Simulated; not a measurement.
**From contact to tunnelling in a linear Se chain**

Aim: how does the conductance of a linear Se chain fall as one bond is opened?

Method: DFT PBEsol, plane waves, PAW; relaxation of a chain's period, in the first sound run; inputs show where later runs differ.

## (1) The starting structure

The cell holds 1 atom: 1 Se. Its edges and angles: a = 7.500 Å, b = 7.500 Å, c = 2.232 Å, α = 90.0°, β = 90.0°, γ = 90.0°. Vacuum lies along a and b. The structure's axis is c.

Coordinates:

```cif
data_structure
_symmetry_space_group_name_H-M 'P 1'
_symmetry_Int_Tables_number 1
_cell_length_a 7.5000
_cell_length_b 7.5000
_cell_length_c 2.2320
_cell_angle_alpha 90.000
_cell_angle_beta 90.000
_cell_angle_gamma 90.000
_cell_volume 125.55
loop_
_atom_site_label
_atom_site_type_symbol
_atom_site_fract_x
_atom_site_fract_y
_atom_site_fract_z
_atom_site_occupancy
Se1 Se 0.50000 0.50000 0.00000 1
```

## (2) Relaxation of atoms and period

Band widths follow the bond lengths, so the chain is relaxed first. The atoms and the third cell vector are free; the box across stays fixed as vacuum. Moments are seeded so that a magnetic state can form if it lies lower. A Fermi-Dirac smearing is set since the result may be a metal. The pressure printed is a third of the stress's trace over the whole box, vacuum included; only the stress along the axis is relaxed.

Input file input.yaml:

```yaml
crystal:
  lattice:
    - [7.5, 0.0, 0.0]
    - [0.0, 7.5, 0.0]
    - [0.0, 0.0, 2.232]
  atoms:
    - { symbol: Se, position: [0.5, 0.5, 0.0], spin: 0.3 }
magnetization:
  spin_polarized: true
kpoints:
  mp_grid: { grid: [1, 1, 36] }
scf:
  occupations: { method: fermi_dirac, width: 0.05 }
hamiltonian:
  xc: pbesol
relax:
  cell: { fix: [a, b, alpha, beta, gamma] }
  max_steps: 60
```

Run with:

```bash
> dft run input.yaml --threads 4 --pin off --max-ram 8192MiB --backend cpu --events-out ev --progress --plain --runs-dir out
```

Numbers of over 12 decimals in the logs are rounded to 6 here.

Log:

```text
Engine: dft, aarch64-unknown-linux-gnu
Pseudopotentials: kind: paw
Pseudopotential: Se, paw, valence charge 16, recommended cutoff 420 eV (normal), Se.paw
Functional definition: PBEsol
  exchange = pbesol_x
  correlation = pbesol_c
Crystal: 1 atoms, lattice volume = 125.550 Å³
Basis set: ecut = 420 eV, 2463 PW (Γ), exchange–correlation on 108×108×30 points (8 copies of the dense FFT grid, shifted against one another)
Bands: 13, of which v1, the nominal top of the filled ones, is band 8 counted from 1 (7 counted from 0)
Symmetry: 16 space group operations
Space group: P4/mmm (ITA 123), of the structure as read, at distance tolerance 5.0e-5 Å
Magnetic group: BNS 123.339 (UNI 999), of the structure as read, at distance tolerance 5.0e-5 Å
k-points: 19 of 36
Non-local potential: Se, projectors of the file, l = 0: 2, l = 1: 2, l = 2: 3, l = 3: 1
PAW form: soft (Blöchl's): semilocal exchange-correlation on the pseudo side does not see the compensation charge
PAW frozen core: Se, regenerated for the run's functional, and the local potential with it (the file was generated under x = pbe(κ = 0.804, μ = 0.219515), c = pbe(β = 0.066725))
PAW one-centre angular grid: Se, 590 points (default); XC on 64 Gauss nodes
Initial density: superposition of atomic densities (neutral atoms: chi_scale 0, normalization atom)
Starting moments: Σ|m| = 0.3 μB on 1 of 1 site
Initial wavefunctions: pseudopotential atomic-orbital guess
Functional: x = pbesol(κ = 0.804, μ = 0.123457), c = pbesol(β = 0.046)
iter 1 solved again at ethr=1.52e-4 eV; its pass at ethr=3.10e-3 eV (dr2=2.44e-2 eV) is discarded
SCF iter   1: F=—  HF=-5423.392376 eV  |F-HF|=—  |Δ(HF+E_count)|=         —  Δρ=1.11e-2 (↑1.11e-2 ↓1.04e-2)  dr2=2.46e-2  dr2_m=1.29e-1  M=0.039 μB ∫|m|=0.040 μB  β_m=0.30  ethr=1.52e-4  ⟨swp⟩=1.1  Hψ=3845  notcnv=0
preconditioner: auto → Resta (q_TF=auto, 1.935 Å⁻¹)  ε∞=1.4  [insulator: Δε(μ)=0.315 eV  Ē_g=11.502 eV  σ=0.050 eV  W_gap=0.57  n_scr=20 (ndim 8)  ℏωp=7.5 eV  f_vac=0.711  D(μ)=0.71/eV (n_scr^D=4)  ε∞_Penn≈1.4  vacuum switching on, ρ_ref=9.6e-3 e/Å³]
spin=Collinear: Resta preconditioning applied to the charge; magnetization (m = ρ↑ − ρ↓) channel mixes plain (no charge-response kernel on spin).
SCF iter   2: F=—  HF=-5423.396087 eV  |F-HF|=—  |Δ(HF+E_count)|=   3.71e-3  Δρ=7.78e-3 (↑7.78e-3 ↓7.29e-3)  dr2=1.05e-2  dr2_m=6.34e-2  M=0.033 μB ∫|m|=0.034 μB  β_m=0.30  ethr=1.52e-4  ⟨swp⟩=2.0  Hψ=670  notcnv=0
SCF iter   3: F=—  HF=-5423.398580 eV  |F-HF|=—  |Δ(HF+E_count)|=   2.49e-3  Δρ=5.28e-3 (↑5.28e-3 ↓5.16e-3)  dr2=3.47e-4  dr2_m=3.13e-2  M=0.028 μB ∫|m|=0.029 μB  β_m=0.30  ethr=6.57e-5  ⟨swp⟩=2.0  Hψ=799  notcnv=0
SCF iter   4: F=—  HF=-5423.400444 eV  |F-HF|=—  |Δ(HF+E_count)|=   1.86e-3  Δρ=3.68e-3 (↑3.64e-3 ↓3.68e-3)  dr2=2.55e-5  dr2_m=1.54e-2  M=0.023 μB ∫|m|=0.024 μB  β_m=0.30  ethr=2.17e-6  ⟨swp⟩=2.0  Hψ=882  notcnv=0
SCF iter   5: F=—  HF=-5423.401432 eV  |F-HF|=—  |Δ(HF+E_count)|=   9.88e-4  Δρ=2.60e-3 (↑2.56e-3 ↓2.60e-3)  dr2=4.14e-6  dr2_m=7.64e-3  M=0.020 μB ∫|m|=0.020 μB  β_m=0.30  ethr=1.59e-7  ⟨swp⟩=1.8  Hψ=673  notcnv=0
SCF iter   6: F=—  HF=-5423.401946 eV  |F-HF|=—  |Δ(HF+E_count)|=   5.14e-4  Δρ=1.81e-3 (↑1.81e-3 ↓1.81e-3)  dr2=1.47e-7  dr2_m=3.79e-3  M=0.016 μB ∫|m|=0.017 μB  β_m=0.30  ethr=2.59e-8  ⟨swp⟩=2.0  Hψ=808  notcnv=0
SCF iter   7: F=—  HF=-5423.402221 eV  |F-HF|=—  |Δ(HF+E_count)|=   2.75e-4  Δρ=1.28e-3 (↑1.28e-3 ↓1.28e-3)  dr2=3.61e-8  dr2_m=1.88e-3  M=0.014 μB ∫|m|=0.014 μB  β_m=0.30  ethr=9.16e-10  ⟨swp⟩=2.9  Hψ=1071  notcnv=0
Mixer restart at iter 7: flushing history
spin-set hold released at iteration 7 (site moments contracting): the magnetisation degrees of freedom join the quasi-Newton model from the next iteration; the mixer history was flushed
SCF iter   8: F=—  HF=-5423.402371 eV  |F-HF|=—  |Δ(HF+E_count)|=   1.50e-4  Δρ=9.03e-4 (↑9.03e-4 ↓9.03e-4)  dr2=1.94e-8  dr2_m=9.39e-4  M=0.011 μB ∫|m|=0.012 μB  β_m=0.65  ethr=2.26e-10  ⟨swp⟩=3.0  Hψ=934  notcnv=0
SCF iter   9: F=—  HF=-5423.402564 eV  |F-HF|=—  |Δ(HF+E_count)|=   1.93e-4  Δρ=6.98e-5 (↑6.98e-5 ↓6.94e-5)  dr2=2.40e-9  dr2_m=5.57e-6  M=0.004 μB ∫|m|=0.004 μB  β_m=0.82  ethr=1.21e-10  ⟨swp⟩=3.8  Hψ=1141  notcnv=0
SCF iter  10: F=—  HF=-5423.402578 eV  |F-HF|=—  |Δ(HF+E_count)|=   1.36e-5  Δρ=3.56e-5 (↑3.54e-5 ↓3.56e-5)  dr2=5.82e-10  dr2_m=1.45e-6  M=0.002 μB ∫|m|=0.002 μB  β_m=0.91  ethr=1.50e-11  ⟨swp⟩=4.7  Hψ=1537  notcnv=0
SCF iter  11: F=—  HF=-5423.402581 eV  |F-HF|=—  |Δ(HF+E_count)|=   3.10e-6  Δρ=3.52e-6 (↑3.52e-6 ↓3.11e-6)  dr2=3.71e-9  dr2_m=1.21e-8  M=0.000 μB ∫|m|=0.000 μB  β_m=0.90  ethr=3.64e-12  ⟨swp⟩=4.7  Hψ=1542  notcnv=0
SCF iter  12: F=—  HF=-5423.402581 eV  |F-HF|=—  |Δ(HF+E_count)|=   2.22e-8  Δρ=9.44e-7 (↑7.31e-7 ↓9.44e-7)  dr2=1.08e-9  dr2_m=6.40e-10  M=0.000 μB ∫|m|=0.000 μB  β_m=0.78  ethr=3.64e-12  ⟨swp⟩=3.7  Hψ=1315  notcnv=0
SCF iter  13: F=-5423.402581 eV  HF=-5423.402581 eV  |F-HF|=8.19e-12  |Δ(HF+E_count)|=   1.09e-9  Δρ=7.88e-8 (↑7.88e-8 ↓7.67e-8)  dr2=3.75e-12  dr2_m=6.37e-12  M=0.000 μB ∫|m|=0.000 μB  ethr=3.64e-12  ⟨swp⟩=3.0  Hψ=1218  notcnv=0
WARN: the starting moments were not kept: the SCF closed with an absolute magnetisation of 3.9e-6 μB, where they sum to 0.3 μB in size (1 site). That is at most 0.1 of that sum. Measured as dr2_m measures the in/out step, that magnetisation stands 3.1e-12 eV from none, at or under the dr2_threshold of 1.0e-7 eV: it is no larger than a step whose dr2_m would equal this threshold. The system may hold no moment; this SC [...]
SCF 1 converged in 13 iterations: F = -5423.402581 eV  dr2 = 3.75e-12
  greatest PAW one-centre occupation: 1.000 electrons in one spin orbital (limit 2), on the Se atom at site 0 (counted from 0), in its partial waves of l = 2
relax step   1: F+E_penalty+E_count = -5423.40258090 eV  Δ(F+E_penalty+E_count) = +0.000e0 eV  max|allowed force component| = 0.000e0 eV/Å  Δτ_max = 0.0000 Å  P = +2.018 GPa  Ω = 125.550 Å³  fix = [a, b, alpha, beta, gamma]  reactions: a +0.076, b +0.076 GPa  (13 SCF iters, dr2 threshold 1.00e-7 eV, accepted)
Crystal: 1 atoms, lattice volume = 131.029 Å³
Basis set: ecut = 420 eV, 2527 PW (Γ), exchange–correlation on 108×108×30 points (8 copies of the dense FFT grid, shifted against one another)
Initial density: handed on by an earlier stage of this run
Starting moments: Σ|m| = 0.3 μB on 1 of 1 site; this step starts from the density that it was given
Initial wavefunctions: those handed on with the density
iter 1 solved again at ethr=5.15e-5 eV; its pass at ethr=3.10e-3 eV (dr2=8.23e-3 eV) is discarded
[...]
SCF iter   6: F=-5423.513541 eV  HF=-5423.513541 eV  |F-HF|=7.37e-11  |Δ(HF+E_count)|=   1.20e-9  Δρ=2.49e-7 (↑2.49e-7 ↓2.17e-7)  dr2=4.16e-12  dr2_m=6.40e-11  M=-0.000 μB ∫|m|=0.000 μB  β_m=0.88  ethr=2.48e-12  ⟨swp⟩=1.2  Hψ=1263  notcnv=0
SCF iter   7: F=-5423.513541 eV  HF=-5423.513541 eV  |F-HF|=0.00e0  |Δ(HF+E_count)|=  1.28e-10  Δρ=5.94e-8 (↑5.08e-8 ↓5.94e-8)  dr2=3.36e-13  dr2_m=3.55e-12  M=-0.000 μB ∫|m|=0.000 μB  ethr=1.00e-12  ⟨swp⟩=1.0  Hψ=1246  notcnv=0
the starting moments were not kept: the SCF closed with an absolute magnetisation of 3.6e-6 μB, where they sum to 0.3 μB in size (1 site). That is at most 0.1 of that sum. Measured as dr2_m measures the in/out step, that magnetisation stands 3.0e-12 eV from none, at or under the dr2_threshold of 1.0e-7 eV: it is no larger than a step whose dr2_m would equal this threshold.
SCF 3 converged in 7 iterations: F = -5423.513541 eV  dr2 = 3.36e-13
relax step   3: F+E_penalty+E_count = -5423.51354120 eV  Δ(F+E_penalty+E_count) = -2.563e-3 eV  max|allowed force component| = 0.000e0 eV/Å  Δτ_max = 0.0000 Å  P = +0.113 GPa  Ω = 131.884 Å³  energy of the carried Pulay correction = -1.462e-4 eV  fix = [a, b, alpha, beta, gamma]  reactions: a +0.079, b +0.079 GPa  (7 SCF iters, dr2 threshold 1.00e-7 eV, accepted)
[...]
relax step   4: F+E_penalty+E_count = -5423.51368082 eV  Δ(F+E_penalty+E_count) = -1.396e-4 eV  max|allowed force component| = 0.000e0 eV/Å  Δτ_max = 0.0000 Å  P = +0.056 GPa  Ω = 132.133 Å³  energy of the carried Pulay correction = -1.517e-4 eV  fix = [a, b, alpha, beta, gamma]  reactions: a +0.079, b +0.079 GPa  (6 SCF iters, dr2 threshold 8.04e-8 eV, accepted)
Basis set: ecut = 420 eV, 2583 PW (Γ), exchange–correlation on 108×108×32 points (8 copies of the dense FFT grid, shifted against one another)
Initial wavefunctions: pseudopotential atomic-orbital guess (no wavefunctions were taken with the density)
iter 1 solved again at ethr=1.27e-7 eV; its pass at ethr=3.10e-3 eV (dr2=2.03e-5 eV) is discarded
SCF iter   1: F=—  HF=-5423.504848 eV  |F-HF|=—  |Δ(HF+E_count)|=         —  Δρ=2.02e-4 (↑2.02e-4 ↓2.02e-4)  dr2=5.11e-6  dr2_m=2.32e-12  M=-0.000 μB ∫|m|=0.000 μB  β_m=0.30  ethr=1.27e-7  ⟨swp⟩=3.1  Hψ=4264  notcnv=0
preconditioner: auto → Resta (q_TF=auto, 1.919 Å⁻¹)  ε∞=1.4  [insulator: Δε(μ)=0.369 eV  Ē_g=12.596 eV  σ=0.050 eV  W_gap=0.75  n_scr=20 (ndim 8)  ℏωp=7.9 eV  f_vac=0.720  D(μ)=0.85/eV (n_scr^D=4)  ε∞_Penn≈1.4  vacuum switching on, ρ_ref=1.2e-2 e/Å³]
spin=Collinear: Resta preconditioning applied to the charge; magnetization (m = ρ↑ − ρ↓) channel mixes plain (no charge-response kernel on spin).
SCF iter   2: F=—  HF=-5423.508432 eV  |F-HF|=—  |Δ(HF+E_count)|=   3.58e-3  Δρ=1.42e-4 (↑1.42e-4 ↓1.42e-4)  dr2=2.32e-6  dr2_m=1.63e-12  M=-0.000 μB ∫|m|=0.000 μB  β_m=0.57  ethr=3.19e-8  ⟨swp⟩=2.0  Hψ=794  notcnv=0
SCF iter   3: F=—  HF=-5423.513536 eV  |F-HF|=—  |Δ(HF+E_count)|=   5.10e-3  Δρ=2.17e-5 (↑2.17e-5 ↓2.17e-5)  dr2=9.63e-8  dr2_m=4.73e-13  M=-0.000 μB ∫|m|=0.000 μB  β_m=0.60  ethr=1.45e-8  ⟨swp⟩=2.6  Hψ=842  notcnv=0
SCF iter   4: F=—  HF=-5423.513709 eV  |F-HF|=—  |Δ(HF+E_count)|=   1.73e-4  Δρ=1.88e-6 (↑1.87e-6 ↓1.88e-6)  dr2=1.03e-8  dr2_m=1.53e-13  M=-0.000 μB ∫|m|=0.000 μB  β_m=0.65  ethr=6.02e-10  ⟨swp⟩=3.1  Hψ=871  notcnv=0
SCF iter   5: F=—  HF=-5423.513710 eV  |F-HF|=—  |Δ(HF+E_count)|=   1.03e-6  Δρ=6.11e-7 (↑6.06e-7 ↓6.11e-7)  dr2=9.38e-10  dr2_m=6.11e-14  M=-0.000 μB ∫|m|=0.000 μB  β_m=0.69  ethr=6.47e-11  ⟨swp⟩=2.8  Hψ=776  notcnv=0
SCF iter   6: F=—  HF=-5423.513796 eV  |F-HF|=—  |Δ(HF+E_count)|=   8.55e-5  Δρ=5.13e-7 (↑5.08e-7 ↓5.13e-7)  dr2=2.04e-9  dr2_m=1.82e-14  M=-0.000 μB ∫|m|=0.000 μB  β_m=0.69  ethr=5.86e-12  ⟨swp⟩=4.4  Hψ=1142  notcnv=0
SCF iter   7: F=—  HF=-5423.513796 eV  |F-HF|=—  |Δ(HF+E_count)|=   2.40e-9  Δρ=4.11e-7 (↑4.07e-7 ↓4.11e-7)  dr2=1.29e-9  dr2_m=1.39e-14  M=-0.000 μB ∫|m|=0.000 μB  β_m=0.85  ethr=5.86e-12  ⟨swp⟩=1.0  Hψ=494  notcnv=0
SCF iter   8: F=—  HF=-5423.513796 eV  |F-HF|=—  |Δ(HF+E_count)|=   5.39e-9  Δρ=4.82e-8 (↑4.82e-8 ↓4.80e-8)  dr2=1.66e-11  dr2_m=2.52e-16  M=-0.000 μB ∫|m|=0.000 μB  β_m=0.92  ethr=5.86e-12  ⟨swp⟩=2.0  Hψ=614  notcnv=0
SCF iter   9: F=-5423.513796 eV  HF=-5423.513796 eV  |F-HF|=2.36e-11  |Δ(HF+E_count)|=  1.09e-11  Δρ=3.04e-8 (↑3.04e-8 ↓3.03e-8)  dr2=6.48e-12  dr2_m=4.35e-17  M=-0.000 μB ∫|m|=0.000 μB  ethr=1.00e-12  ⟨swp⟩=4.8  Hψ=1435  notcnv=0
the starting moments were not kept: the SCF closed with an absolute magnetisation of 1.3e-8 μB, where they sum to 0.3 μB in size (1 site). That is at most 0.1 of that sum. Measured as dr2_m measures the in/out step, that magnetisation stands 4.4e-17 eV from none, at or under the dr2_threshold of 1.0e-11 eV: it is no larger than a step whose dr2_m would equal this threshold.
SCF 5 converged in 9 iterations: F = -5423.513796 eV  dr2 = 6.48e-12
relax step   5: F+E_penalty+E_count = -5423.51379572 eV  Δ(F+E_penalty+E_count) = -1.149e-4 eV  max|allowed force component| = 0.000e0 eV/Å  Δτ_max = 0.0000 Å  P = +0.055 GPa  Ω = 132.133 Å³  fix = [a, b, alpha, beta, gamma]  reactions: a +0.079, b +0.079 GPa  stress off target by 6.80e-3 GPa on what of the cell is left free  SCF on the basis re-selected at this cell (its energy is not comparable with the rows above)  (9 SCF iters)
basis re-selected at this cell: Δ(F+E_penalty+E_count) = -1.149e-4 eV, ΔP = -0.001 GPa vs the last step (what re-selecting the basis moved, of the pressure what is left beyond the Pulay correction that the steps carried, after the strain that the cell walked since its last selection, with what the two solves' SCF thresholds leave and, on support functions, any second-order correction that the steps lacked; it is no measure of the basis error at this ecutwfc). The dense FFT grid was sized anew with the basis: this SCF ran on 54×54×16 points, the steps before it on 54×54×15, so part of this shift can come from that change (see relax.cell in the input reference). [rest of the remark cut]
SCF converged after 9 iterations
Magnetization: -0.0000 μB (8.0000 up, 8.0000 down)
Absolute magnetization: 0.0000 μB (∫|ρ↑−ρ↓|, with the PAW one-centre terms)
Spin contamination: 0.0000 ħ² per cell (⟨S²⟩ above its minimum at these occupations)
Per-site moments (μB) at R_I (Å): [(-6.701088726153997e-9, 0.968972)]
Free energy (F): -5423.513796 eV
Harris-Foulkes:  -5423.513796 eV  (|F-HF|=2.36e-11)
Internal energy: -5423.507234 eV  (E = F + TS)
E sigma→0 (E₀):  -5423.510515 eV
Entropy (-TS):   -0.006561 eV (-6.561 meV/atom)
Fermi energy:    -2.892823 eV
--- Per-component energies (eV) ---
  E_band       = -562.682346
  E_kinetic    = 116.815009
  E_local      = -4917.110723  (includes V_loc(G=0)·N_el)
  E_nonlocal   = -591.403815
  E_hartree    = 2354.355683
  E_xc         = -101.903685
  E_vxc        = -96.105942  (∫ρ·V_xc dr)
  E_paw        = -1868.523802  (= ΣΔE_a)
  E_vpaw       = 216.412527  (= ΣTr[D̂ρ^β])
  E_aug_tail   = -0.000608  (compensation charges beyond the density's cutoff)
  E_ewald      = -416.743744
  E_core_change = 1.008450  (= ΣΔE_core)
  E_smearing   = -0.006561  (= −TS)
  E_closure    = -0.000000  (closes the sum)
  Σ components = -5423.513796   (vs F -5423.513796, Δ=0.00e0)
--- Forces (eV/Å), atoms counted from 1 ---
  atom   1  Se     0.00000000    -0.00000000     0.00000000
  max |Σ_I F_I| component: 6.31e-30 eV/Å
--- Stress (GPa, compression-positive) ---
        0.078807       0.000000       0.000000
        0.000000       0.078807       0.000000
        0.000000       0.000000       0.006798
  P = ⅓ Tr σ = 0.0548 GPa (0.548 kbar)
--- Relaxed structure (4 steps of the walk, 4 accepted, 1 SCFs on fresh bases) ---
  F+E_penalty+E_count = -5423.51379572 eV   max|allowed force component| = 0.000e0 eV/Å   (the final SCF, on the basis selected at the relaxed cell)
  cell:  # Å, volume = 132.1326 Å³
    - [7.5, 0.0, 0.0]
    - [0.0, 7.5, 0.0]
    - [0.0, 0.0, 2.349024]
  atoms:
    - { symbol: Se, position: [0.5, 0.5, 0.0] }
```

Elapsed: 6 s, on 4 threads of Arm Neoverse V2, shared host; peak memory 0.39 GiB; 22 s of CPU time.

Relaxation path:

| step | energy less that of the first step (eV) | largest force component (eV/Å) | pressure (GPa) | volume (Å³) |
| --- | --- | --- | --- | --- |
| 1 | 0.0000 | 0.0000 | 2.02 | 125.55 |
| 2 | -0.1084 | 0.0000 | 0.32 | 131.03 |
| 3 | -0.1110 | 0.0000 | 0.11 | 131.88 |
| 4 | -0.1111 | 0.0000 | 0.06 | 132.13 |
| 5* | -0.1112 | 0.0000 | 0.05 | 132.13 |

Relaxation steps marked * repeat the geometry before them on a plane-wave basis chosen anew for their cell, so energy and pressure can jump there.

| cell as run | before | after | change |
| --- | --- | --- | --- |
| c (Å) | 2.232 | 2.349 | +5.2 % |

The relaxed structure:

```xyz
1
Lattice="7.5000 0.0000 0.0000 0.0000 7.5000 0.0000 0.0000 0.0000 2.3490" Properties=species:S:1:pos:R:3
Se    3.7500    3.7500    0.0000
```

This step gave:

* energy at zero smearing: -5423.5105 eV
* cell length along the wire: 2.349 Å

The cell's length comes to 2.349 Å with no moment.

(Part 1 of 5 ends here.)

[Logs are printed without paths, hosts, clocks, repeated set-up lines and the standing remarks that a program may print on its own settings, such as how far it seeks lower states.]

[Hosts, paths, dates, database ids (printed as entryN), source tags and the programs' standing remarks are cut or masked in the printed files.]
